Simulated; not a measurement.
# From the built cell to a ladder of functionals: random rock-salt alloy of LiF and LiH

Question: how much do forces, bonds and gap change on relaxation, and how much more on changing the functional?

Main program and level: unnamed code; Kohn-Sham DFT, PBE, PAW set soft_1, plane waves; other functionals as single points.

### 1. Set-up

The cell holds 64 atoms: 32 Li, 28 H and 4 F. Its edges and angles: a = 8.152 Å, b = 8.152 Å, c = 8.152 Å, α = 90.0°, β = 90.0°, γ = 90.0°. Rock-salt LiF, 2 x 2 x 2 conventional cells, 28 of 32 F sites given to H at random (x = 0.875), lattice by Vegard's rule (a = 4.076 A); not relaxed, displaced by a Gaussian of 0.02 A.

### 2. Script and output

ASE makes the structure inside the script; the seeds are typed, so the same atoms come back each time. Only Γ is sampled; the cell is 8.1 Å or more across in its periodic directions. That is coarse for a crystal this narrow. Occupations are fixed because a gap is expected. The PAW files are read from a folder beside the script (unnamed code's set soft_1), and the density starts from superposed atoms. These files were made with PBE and serve the other functionals as an approximation. No cutoff is typed, so the potentials' recommended one is used (420 eV, 500 eV under r2SCAN). Relaxations have a force tolerance of 0.05 eV/Å and at most 150 steps, with the cell free. Other functionals then run as single points, where residual forces and pressure hint at how far their own minimum lies, scaled by the stiffness.

The input, workflow.py:

```python
import time
import warnings
import numpy as np
from ase.build import bulk
from ase.neighborlist import neighbor_list
import dft as az

warnings.simplefilter("ignore", az.DeckWarning)
u = bulk('LiF', 'rocksalt', a=4.076, cubic=True)
atoms = u.repeat([2, 2, 2])
rng = np.random.default_rng(30101)
sites = rng.permutation([a.index for a in atoms if a.symbol == 'F'])
new = ['H'] * 28
for k, e in zip(sites, new): atoms[k].symbol = e
atoms.rattle(0.02, seed=30101)
atoms.wrap()
bond_cut = {('Li', 'H'): 2.31, ('Li', 'F'): 2.46}  # longest bond (A)
print(atoms.get_chemical_formula(), "-", len(atoms), "atoms; cell", atoms.cell.cellpar().round(3))

def setup(atoms):
    return (
        az.Crystal.from_ase(atoms)
        .calculation()
        .functional("pbe")
        .pseudopotentials("paw", paw={"folder": "./paw"}, xc_functional="pbe")
        .kpoints(1, 1, 1)
        .occupations("fixed")
    )

def relaxed(atoms):
    steps = []
    calc = setup(atoms).relax(force_tolerance=0.05, max_steps=150, cell=True).forces()
    keep = lambda event: steps.append(event["data"]) if event["event"] == "relax_step" and event["data"].get("accepted", True) else None
    try:
        az.Session.from_yaml(calc.to_yaml()).plan(threads=4).execute(on_event=keep)
    except az.NonConvergedError as error:
        print("relaxation stopped at the step limit:", str(error).split(". ")[0])
    final = atoms.copy()
    final.set_cell(steps[-1].get("cell_ang", atoms.cell))
    final.positions = steps[-1]["positions_ang"]
    print(f"{len(steps)} steps, energy change {steps[-1]['lagrangian_ev'] - steps[0]['lagrangian_ev']:+.3f} eV, largest force component {steps[-1]['allowed_force_max_ev_ang']:.3f} eV/A", flush=True)
    return final

def gap_of(report):
    e = np.concatenate(report["eigenvalues_ev"]); f = np.concatenate(report["occupations"])
    f = f / f.max()  # a half-filled level counts on both sides, so the gap is then zero
    return e[f > 0.3].max(), e[f < 0.7].min()

free = atoms.copy()
free.set_constraint()
before = setup(free).forces().band_table().stress().run(threads=4).report
start = time.time()
final = relaxed(atoms)
final.set_constraint()
print(f"relaxation took {time.time() - start:.0f} s; cell now", final.cell.cellpar().round(3))
after = setup(final).forces().band_table().stress().run(threads=4).report
print("              F (eV/atom)  largest force  gap (eV)  P (GPa)")
for name, r in (("as built", before), ("relaxed", after)):
    homo, lumo = gap_of(r)
    print(f"{name:12s} {r['free_energy_ev'] / len(atoms):12.5f} {np.linalg.norm(r['forces_ev_ang'], axis=1).max():14.3f} {max(lumo - homo, 0):9.3f} {np.trace(r['stress_gpa']) / 3:8.2f}")

def bonds(a):
    i, j, d = neighbor_list("ijd", a, bond_cut)
    pair = np.array(["-".join(sorted(p)) for p in zip(np.array(a.symbols)[i], np.array(a.symbols)[j])])
    return {str(p): (int((pair == p).sum() // 2), round(float(d[pair == p].mean()), 3), round(float(d[pair == p].std()), 3)) for p in sorted(set(pair))}

print("bonds as built (count, mean, spread):", bonds(atoms))
print("bonds relaxed:                       ", bonds(final))
print("other functionals on the relaxed geometry")
print("    functional  rms force (eV/A)  gap (eV)  P (GPa)  time (s)")
for xc, vdw in [("rpbe", None), ("pbe", "d4"), ("r2scan", "d4"), ("pbe0", None)]:
    start = time.time()
    try:
        r = setup(final).functional(xc, dispersion=vdw or 'none').forces().band_table().stress().run(threads=4).report
    except az.DftError as error:
        print(xc, 'failed:', str(error)[:110])
        continue
    homo, lumo = gap_of(r)
    print(f"{xc + ('+' + vdw if vdw else ''):>14s} {np.sqrt(np.mean(np.square(r['forces_ev_ang']))):17.3f} {max(lumo - homo, 0):9.3f} {np.trace(r['stress_gpa']) / 3:8.2f} {time.time() - start:9.1f}", flush=True)
```

Started as:

```sh
$ python workflow.py
```

Log:

```text
H28F4Li32 - 64 atoms; cell [ 8.152  8.152  8.152 90.    90.    90.   ]
4 steps, energy change -0.111 eV, largest force component 0.001 eV/A
relaxation took 10 s; cell now [ 8.141  8.098  8.141 90.    89.944 90.001]
              F (eV/atom)  largest force  gap (eV)  P (GPa)
as built       -160.33073          0.177     3.480    -0.32
relaxed        -160.33247          0.002     3.501    -0.00
bonds as built (count, mean, spread): {'F-Li': (24, 2.04, 0.03), 'H-Li': (168, 2.038, 0.028)}
bonds relaxed:                        {'F-Li': (24, 2.03, 0.005), 'H-Li': (168, 2.032, 0.007)}
other functionals on the relaxed geometry
    functional  rms force (eV/A)  gap (eV)  P (GPa)  time (s)
          rpbe             0.015     3.678     1.82       3.0
        pbe+d4             0.002     3.501    -1.07       4.9
     r2scan+d4             0.020     4.160    -1.07      17.2
          pbe0             0.018     5.374    -0.81      30.9
```

Elapsed: 74 s, on 4 threads of Arm Neoverse V1, shared host; peak memory 1.5 GiB.

### 3. Analysis

Relaxation step 2 was tried and not accepted.

```
     cell as run  before  after  change
           a (Å)   8.152  8.141  -0.1 %
           b (Å)   8.152  8.098  -0.7 %
           c (Å)   8.152  8.141  -0.1 %
           β (°)   90.00  89.94  -0.1 %
volume (Å³/atom)    8.46   8.39  -0.9 %
```

The atoms that moved most (Å, as changes of fractional coordinates times the final cell):

```
atom      dx      dy      dz  length
Li47   0.055   0.037  -0.003   0.067
Li33  -0.028  -0.050  -0.006   0.058
Li11   0.044   0.009   0.033   0.056
Li17  -0.029  -0.041   0.011   0.051
Li39  -0.046   0.012  -0.019   0.051
Li45   0.016  -0.025  -0.041   0.051
 Li7  -0.026   0.013   0.040   0.050
Li15  -0.017   0.005  -0.046   0.049
```

These labels count atoms from 1, where the script counts from 0.

### 4. Outcome

* energy gained by relaxing: 1.73 meV/atom
* largest force: 0.18 → 0.0016 eV/Å
* gap on the mesh: 3.48 → 3.50 eV
* pressure: -0.32 → 0.00 GPa
* residual force on the relaxed geometry: 0.0023 eV/Å (PBE+D4) to 0.020 eV/Å (r2SCAN+D4)
* gap under the other functionals: 3.50 eV (PBE+D4) to 5.37 eV (PBE0)
* pressure under the other functionals: -1.1 GPa (PBE+D4) to 1.8 GPa (RPBE), against 0.0 GPa for the relaxing one

In words: Relaxing lowers the energy by 1.73 meV/atom over 4 accepted steps, the start counted, which includes undoing the random displacements of the start. The cell shrank by 0.9 % in volume. Mean bond lengths within the typed cutoffs (spread in brackets): F-Li 2.040 (0.030) → 2.030 (0.005) Å; H-Li 2.038 (0.028) → 2.032 (0.007) Å. Relaxing leaves the gap within 0.03 eV of its first value. On that geometry r2SCAN+D4 leaves the largest residual forces, 0.020 eV/Å r.m.s. against 2.6e-4 for the functional that relaxed it. The other functionals move the gap by up to 1.9 eV, against 0.021 eV for the relaxation. Part of the relaxation's effect on the gap and on the spread of bonds only undoes the random displacements. Unless the band edges fold onto the sampled k-points, the gap at this level is narrower than the printed one, by up to an eV in wide bands, and a small gap may close. Local and semilocal functionals put gaps too low. The files' partial waves and projectors were made with PBE, which enters the differences between functionals, as does r2SCAN's higher cutoff. The hybrid runs on one k-point, and its convergence with cell size wasn't tested, so its results are rough. The k-sampling is coarse for a crystal this narrow and wasn't tested: pressures can be off by a GPa or more, gaps can be off by tenths of an eV or more and small forces by their own size; differences on the same mesh are the more reliable part, a hybrid's apart. The cell was relaxed on a coarse mesh, which biases the volume. Notices that the program raised in these runs, those on memory apart (the script silences some of them): stress exchange threshold loose and stress SCF threshold loose.

[Logs are printed without paths, hosts, clocks, repeated set-up lines and the standing remarks that a program may print on its own settings, such as how far it seeks lower states.]

[Hosts, paths, dates, database ids (printed as entryN), source tags and the programs' standing remarks are cut or masked in the printed files.]

[Scripts of this kind were picked in part by their result: those with far moves, changed bonds, near-zero gaps or large misses at database cells are mostly left out.]
